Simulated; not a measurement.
# Quasi-harmonic thermodynamics of Rh (Rhodium, Fm-3m), part 2 of 4

Wanted: α(T), C_P(T) and B(T) of Rhodium in the quasi-harmonic approximation.

DFT PBEsol, scalar-relativistic, plane waves, PAW.

So far. Step 2 (Probe on a coarse mesh): The start is under -2.7 GPa at this level and looks like a metal on this mesh. Step 4 (Tight relaxation): The residual pressure is 8.6e-5 GPa, small enough for phonons.

The database entry behind the starting cell differs from later determinations by our own check (an axis about 0.2 % short against later determinations), so it need not match the best structure at ambient conditions.

## Step 5: The quasi-harmonic study, cutoff 487.2 eV, k-mesh 21×21×21

Thermal expansion follows from how the free energy of the vibrations (and of the electrons in a metal) changes with strain, so the program makes strained cells, their phonons and a fit in one run.

The input, input.yaml:

```yaml
crystal:
  lattice:
    - [0.0, 1.8897979409, 1.8897979409]
    - [1.8897979409, 0.0, 1.8897979409]
    - [1.8897979409, 1.8897979409, 0.0]
  atoms:
    - { symbol: Rh, position: [0.0, 0.0, 0.0] }
kpoints:
  mp_grid: { grid: [21, 21, 21] }
hamiltonian:
  xc: pbesol
scf:
  occupations: { method: methfessel_paxton, width: 0.2 }
  lower_state_search: "off"
output:
  eigenvalues: true
phonons:
  method: dfpt
  qmesh: [3, 3, 3]
  temperatures: { t_max: 1200.0, t_step: 50 }
  thermal_expansion: {}
```

Run with:

```bash
$ dft run input.yaml --threads 4 --pin off --max-ram 16384MiB --backend cpu --events-out ev --progress --plain --runs-dir out
```

Numbers of over 12 decimals in the logs are rounded to 6 here.

Log:

```text
[...]
Crystal: 1 atoms, lattice volume = 13.498 Å³
Basis set: ecut = 487.2 eV, 331 PW (Γ), exchange–correlation on 40×40×40 points (8 copies of the dense FFT grid, shifted against one another)
Bands: 13, of which v1, the nominal top of the filled ones, is band 9 counted from 1 (8 counted from 0)
Symmetry: 48 space group operations
[...]
k-points: 286 of 9261
[...]
SCF iter   1: F=—  HF=-6338.750945 eV  |F-HF|=—  |Δ(HF+E_count)|=         —  Δρ=1.00e-2  dr2=1.11e-2  ethr=1.77e-3  ⟨swp⟩=4.7  Hψ=19989  notcnv=0
[...]
SCF iter   7: F=-6338.747640 eV  HF=-6338.747640 eV  |F-HF|=3.64e-12  |Δ(HF+E_count)|=  1.82e-12  S|Δr|=    0.00e0  Δρ=1.91e-7  dr2=1.67e-12  ethr=1.00e-12  ⟨swp⟩=5.7  Hψ=15378  notcnv=0
SCF 1 converged in 7 iterations: F = -6338.747640 eV  dr2 = 1.67e-12
[...]
relax step   1: F+E_penalty+E_count = -6338.74763993 eV  Δ(F+E_penalty+E_count) = +0.000e0 eV  max|allowed force component| = 0.000e0 eV/Å  Δτ_max = 0.0000 Å  (7 SCF iters, accepted)
SCF converged after 7 iterations
[...]
Free energy (F): -6338.747640 eV
[...]
Internal energy: -6338.749026 eV  (E = F + TS)
E sigma→0 (E₀):  -6338.747986 eV
Entropy (-TS):   0.001386 eV (1.386 meV/atom)
Fermi energy:    22.773884 eV
[...]
--- Stress (GPa, compression-positive) ---
       -0.054511       0.000000       0.000000
        0.000000      -0.054511      -0.000000
       -0.000000       0.000000      -0.054511
  P = ⅓ Tr σ = -0.0545 GPa (-0.545 kbar)
--- Band table (eV; the first three rows and the last of 286) ---
  k-point 0: bands = [... 5 lower, 19.5828, 19.5828, 19.5828, 21.7564, 21.7564, 38.4868, 43.9076, 43.9076]
  k-point 1: bands = [... 5 lower, 19.5400, 19.6203, 19.6203, 21.7348, 21.7348, 38.6242, 43.4120, 44.0445]
  k-point 2: bands = [... 5 lower, 19.4270, 19.7224, 19.7224, 21.6830, 21.6830, 39.0064, 42.2933, 44.4464]
  k-point 285: bands = [... 5 lower, 18.6392, 19.0249, 21.5443, 23.7598, 31.8201, 32.8480, 34.2830, 35.7395]
── thermal expansion: 3 new cells, 3 in all ──
thermal expansion: relaxation of cell 2
thermal expansion: relaxation of cell 3
── thermal expansion: 2 new cells, 5 in all ──
thermal expansion: relaxation of cell 4
thermal expansion: electrons of cell 4
thermal expansion: phonons of cell 4
thermal expansion: relaxation of cell 5
thermal expansion: electrons of cell 1
thermal expansion: electrons of cell 2
thermal expansion: electrons of cell 3
thermal expansion: electrons of cell 5
thermal expansion: phonons of cell 5
── thermal expansion: 5 new cells, 10 in all ──
thermal expansion: relaxation of cell 6
thermal expansion: relaxation of cell 7
thermal expansion: relaxation of cell 8
thermal expansion: relaxation of cell 9
thermal expansion: relaxation of cell 10
thermal expansion: electrons of cell 6
thermal expansion: electrons of cell 7
thermal expansion: electrons of cell 8
thermal expansion: electrons of cell 9
thermal expansion: electrons of cell 10
thermal expansion: phonons of cell 6
thermal expansion: phonons of cell 7
--- Relaxed structure (1 steps of the walk, 1 accepted, 0 SCFs on fresh bases) ---
  F+E_penalty+E_count = -6338.74763993 eV   max|allowed force component| = 0.000e0 eV/Å
  atoms:
    - { symbol: Rh, position: [0.0, 0.0, 0.0] }
--- Thermal expansion: 10 cells in 3 rounds, 0 GPa ---
  no lower state was looked for at cell 4: scf.lower_state_search: off
  without vibrations: a 2.67245, b 2.67245, c 2.67245 Å, V 13.4962 Å³, B 296.06 GPa
  at 0 K: a 2.67531, b 2.67531, c 2.67531 Å, V 13.5396 Å³, B 292.69 GPa
  zero-point expansion: a +0.107, b +0.107, c +0.107, V +0.322 %
      T/K        a/Å        b/Å        c/Å       V/Å³ | expansion of a, b, c, V (1e-6/K)   | that of V in the mean from 25 °C | C_P, C_V (J/mol K of the cell) | B_T, B_S (GPa)
     0.00    2.67531    2.67531    2.67531    13.5396 |    0.00    0.00    0.00    0.00 |   16.88 |     0.000     0.000 |   292.69   292.69
   150.00    2.67668    2.67668    2.67668    13.5604 |    6.90    6.90    6.90   20.71 |   23.67 |    20.534    20.382 |   288.93   291.08
   298.15    2.67981    2.67981    2.67981    13.6081 |    8.54    8.54    8.54   25.61 |       - |    24.885    24.432 |   282.17   287.39
   400.00    2.68221    2.68221    2.68221    13.6447 |    9.02    9.02    9.02   27.07 |   26.42 |    26.037    25.369 |   277.27   284.57
   550.00    2.68596    2.68596    2.68596    13.7020 |    9.59    9.59    9.59   28.76 |   27.40 |    27.251    26.238 |   269.79   280.20
   700.00    2.68994    2.68994    2.68994    13.7629 |   10.12   10.12   10.12   30.37 |   28.31 |    28.338    26.936 |   261.97   275.60
   850.00    2.69414    2.69414    2.69414    13.8275 |   10.69   10.69   10.69   32.06 |   29.21 |    29.438    27.592 |   253.80   270.78
  1000.00    2.69858    2.69858    2.69858    13.8961 |   11.30   11.30   11.30   33.91 |   30.15 |    30.592    28.233 |   245.25   265.75
  1150.00    2.70329    2.70329    2.70329    13.9690 |   11.98   11.98   11.98   35.93 |   31.13 |    31.810    28.859 |   236.31   260.48
  1200.00    2.70493    2.70493    2.70493    13.9944 |   12.22   12.22   12.22   36.65 |   31.47 |    32.232    29.063 |   233.24   258.67
  the static fit leaves 0.002 meV an atom of the energies and, of the stresses, 0.000 GPa of each cell's largest along a strain (root mean squares over the cells), whose Pulay part it has at -0.049 GPa
  vibrations' free energy: its fit passes through its cells
  the electrons' free energy at temperature is in it; its fit leaves 0.0013 meV an atom at the most
  free energies summed between the sampled wave vectors
  estimated error of the fitted expansion in any direction: up to 0.014e-6/K, at 1200 K, with few degrees of freedom (an estimate, not a bound: it was exceeded on models of known expansion)
  by sums over the sampled wave vectors an expansion of the volume parts by up to 1.46e-6/K
  by a static energy of one degree less an expansion of the volume parts by up to 0.07e-6/K
```

Run time: 8.9 min. Hardware: 4 threads of Arm Neoverse V1, shared host; peak memory 2.6 GiB.

This step gave:

* pressure: -0.05451 GPa
* volume expansion coefficient at 298 K: 25.61 1e-6/K
* C_P at 298 K: 24.89 J/mol-atom/K
* entropy at 298 K: 32.39 J/mol-atom/K
* isothermal bulk modulus at 298 K: 282.2 GPa
* Grüneisen parameter at 298 K: 2.424
* volume at 298 K: 13.61 Å³/atom
* principal linear expansion coefficients at 298 K: 8.537, 8.537, 8.537 1e-6/K

Strained cells of the study; zero-point energy where phonons were solved; the pressures are stresses at a fixed cutoff and can carry an offset from the finite basis. Expansion cells, by row:

```csv
cell,|a| (Å),|b| (Å),|c| (Å),V (Å³/atom),E - E_lowest (meV/atom),"pressure, compression positive (GPa)",gap (eV),zero-point energy (meV/atom)
1,2.673,2.673,2.673,13.5,0,-0.104,-,-
2,2.694,2.694,2.694,13.82,7.058,-6.755,-,-
3,2.651,2.651,2.651,13.18,7.195,7.414,-,-
4,2.673,2.673,2.673,13.5,0.001,-0.137,-,32.06
5,2.686,2.686,2.686,13.7,2.856,-4.395,-,30.87
6,2.701,2.701,2.701,13.93,12.34,-8.773,-,29.55
7,2.715,2.715,2.715,14.16,27.14,-12.57,-,28.31
8,2.646,2.646,2.646,13.1,11.29,9.413,-,-
9,2.659,2.659,2.659,13.3,2.721,4.459,-,-
10,2.737,2.737,2.737,14.5,59.33,-17.68,-,-
```

Quasi-harmonic; a, b, c are the run's own cell vectors. Expansion, by row:

```csv
T (K),a (Å),b (Å),c (Å),alpha (deg),beta (deg),gamma (deg),cell volume (Å³/cell),alpha_a (1e-6/K),alpha_b (1e-6/K),alpha_c (1e-6/K),alpha_V (1e-6/K),C_P (J/mol-atom/K),C_V (J/mol-atom/K),S (J/mol-atom/K),B_T (GPa),B_S (GPa),Grueneisen,extrapolation,fit error (1e-6/K)
0,2.675,2.675,2.675,60,60,60,13.54,0,0,0,0,0,0,0,292.7,292.7,-,0,0
50,2.675,2.675,2.675,60,60,60,13.54,1.69,1.69,1.69,5.08,5.452,5.449,1.834,292.5,292.6,2.221,0,0
100,2.676,2.676,2.676,60,60,60,13.55,5.22,5.22,5.22,15.66,15.8,15.74,9.158,291,292.1,2.362,0,0
150,2.677,2.677,2.677,60,60,60,13.56,6.9,6.9,6.9,20.71,20.53,20.38,16.59,288.9,291.1,2.397,0,0
200,2.678,2.678,2.678,60,60,60,13.58,7.73,7.73,7.73,23.19,22.79,22.54,22.84,286.7,289.9,2.411,0,0
250,2.679,2.679,2.679,60,60,60,13.59,8.21,8.21,8.21,24.64,24.07,23.72,28.07,284.4,288.7,2.419,0,0
298.1,2.68,2.68,2.68,60,60,60,13.61,8.54,8.54,8.54,25.61,24.89,24.43,32.39,282.2,287.4,2.424,0,0
300,2.68,2.68,2.68,60,60,60,13.61,8.55,8.55,8.55,25.64,24.91,24.45,32.54,282.1,287.3,2.424,0,0
350,2.681,2.681,2.681,60,60,60,13.63,8.81,8.81,8.81,26.42,25.53,24.97,36.43,279.7,286,2.428,0,0.01
400,2.682,2.682,2.682,60,60,60,13.64,9.02,9.02,9.02,27.07,26.04,25.37,39.87,277.3,284.6,2.431,0,0.01
450,2.683,2.683,2.683,60,60,60,13.66,9.22,9.22,9.22,27.66,26.48,25.7,42.97,274.8,283.1,2.434,0,0.01
500,2.685,2.685,2.685,60,60,60,13.68,9.41,9.41,9.41,28.22,26.87,25.98,45.78,272.3,281.7,2.437,0,0.01
550,2.686,2.686,2.686,60,60,60,13.7,9.59,9.59,9.59,28.76,27.25,26.24,48.36,269.8,280.2,2.44,0,0.01
600,2.687,2.687,2.687,60,60,60,13.72,9.76,9.76,9.76,29.29,27.62,26.48,50.74,267.2,278.7,2.443,0,0.01
650,2.689,2.689,2.689,60,60,60,13.74,9.94,9.94,9.94,29.83,27.98,26.71,52.97,264.6,277.2,2.445,0,0.01
700,2.69,2.69,2.69,60,60,60,13.76,10.12,10.12,10.12,30.37,28.34,26.94,55.05,262,275.6,2.448,0,0.01
750,2.691,2.691,2.691,60,60,60,13.78,10.31,10.31,10.31,30.92,28.7,27.16,57.02,259.3,274,2.45,0,0.01
800,2.693,2.693,2.693,60,60,60,13.81,10.49,10.49,10.49,31.48,29.07,27.38,58.88,256.6,272.4,2.453,0,0.01
850,2.694,2.694,2.694,60,60,60,13.83,10.69,10.69,10.69,32.06,29.44,27.59,60.66,253.8,270.8,2.456,0,0.01
900,2.696,2.696,2.696,60,60,60,13.85,10.89,10.89,10.89,32.66,29.82,27.81,62.35,251,269.1,2.459,0,0.01
950,2.697,2.697,2.697,60,60,60,13.87,11.09,11.09,11.09,33.27,30.2,28.02,63.97,248.1,267.4,2.462,0,0.01
1000,2.699,2.699,2.699,60,60,60,13.9,11.3,11.3,11.3,33.91,30.59,28.23,65.53,245.2,265.8,2.465,0,0.01
1050,2.7,2.7,2.7,60,60,60,13.92,11.52,11.52,11.52,34.56,30.99,28.44,67.04,242.3,264,2.468,0,0.01
1100,2.702,2.702,2.702,60,60,60,13.94,11.74,11.74,11.74,35.23,31.4,28.65,68.49,239.3,262.3,2.471,0,0.01
1150,2.703,2.703,2.703,60,60,60,13.97,11.98,11.98,11.98,35.93,31.81,28.86,69.89,236.3,260.5,2.475,0,0.01
1200,2.705,2.705,2.705,60,60,60,13.99,12.22,12.22,12.22,36.65,32.23,29.06,71.25,233.2,258.7,2.479,0,0.01
```

Expansion coefficient against temperature; values in 1e-6/K:

```csv
temperature (K),volume,principal 1
0,0,0
50,5.08,1.69
100,15.7,5.22
200,23.2,7.73
250,24.6,8.21
298,25.6,8.54
300,25.6,8.55
350,26.4,8.81
450,27.7,9.22
500,28.2,9.41
550,28.8,9.59
600,29.3,9.76
650,29.8,9.94
700,30.4,10.1
800,31.5,10.5
850,32.1,10.7
900,32.7,10.9
950,33.3,11.1
1000,33.9,11.3
1100,35.2,11.7
1150,35.9,12.0
1200,36.6,12.2
```

At 298 K the volume expansion is 25.6 × 10⁻⁶/K and B_T is 282 GPa. The q-mesh is coarse, so this is a first estimate. The program raised the cutoff to 487.2 eV by itself: with no cutoff typed, the study takes about 1.16 times the default for its relaxations and scales it with the volume for the phonons.

(Part 2 of 4 ends here.)

[Logs are printed without paths, hosts, clocks, repeated set-up lines and the standing remarks that a program may print on its own settings, such as how far it seeks lower states.]

[Hosts, paths, dates, database ids (printed as entryN), source tags and the programs' standing remarks are cut or masked in the printed files.]

[A step with changed settings may run another functional than the one named; its input shows which.]
